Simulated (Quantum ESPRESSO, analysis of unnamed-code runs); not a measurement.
Computed results, one entry a study. Some values are withheld and marked by numbers in brackets.

### Vibrations at C_Si in Si (Fd-3m) from displaced atoms (Quantum ESPRESSO)

The cell holds 64 atoms: 63 Si and 1 C. Its edges and angles: a = 10.803 Å, b = 10.803 Å, c = 10.803 Å, α = 90.0°, β = 90.0°, γ = 90.0°. It derives from Si. Nearest the centre at fractional (0.500, 0.500, 0.500): C57 at 0.00 Å, Si61 at 2.00 Å, Si38 at 2.00 Å, Si16 at 2.00 Å, Si23 at 2.00 Å, Si51 at 3.72 Å, Si60 at 3.72 Å, Si59 at 3.72 Å.

| Item | Value |
| --- | --- |
| method | Quantum ESPRESSO plane-wave DFT, LDA-PW92, JTH 2.0 LDA potentials; relaxation of all atoms of a defect supercell at fixed charge in a uniform background (and 2 further levels or steps) |
| program | Quantum ESPRESSO 7.5 and analysis of the unnamed code runs 0.2.0 |
| settings of one run | cutoff 489.805 eV, 136 bands, potential files C: C.LDA_PW-JTH.UPF, Si: Si.LDA_PW-JTH.UPF, valence C: 4.0, Si: 4.0 e, potential kinds C: paw, Si: paw |
| cost | 31 runs, 15 min in all on 4 MPI ranks of Arm Neoverse V2, shared host (the runs of this entry) |
| notes | The program’s warnings: negative rho. Limits: harmonic modes at zero temperature, one cell at the zone centre, and LDA-PW92’s own bond lengths, which move frequencies by a few per cent; hydrogen in a bridge or a short hydrogen bond is strongly anharmonic, and modes on the outer displaced atoms depend on the cut. |
| atoms displaced | 5 |
| highest modes | [2] |
| highest mode lies on | [1] |

Q: Give the missing entries.

[1] highest mode lies on (Si63C (C_Si)): C57, share 0.82. The highest mode lies at 590 cm⁻¹, with a share of 0.82 on C57.
[2] highest modes (Si63C (C_Si)): 590 (3 modes), 390, 365 (2 modes), 360 (3 modes) cm⁻¹. The highest mode lies at 590 cm⁻¹, with a share of 0.82 on C57.

[Hosts, paths, dates, database ids (printed as entryN), source tags and the programs' standing remarks are cut or masked in the printed files.]
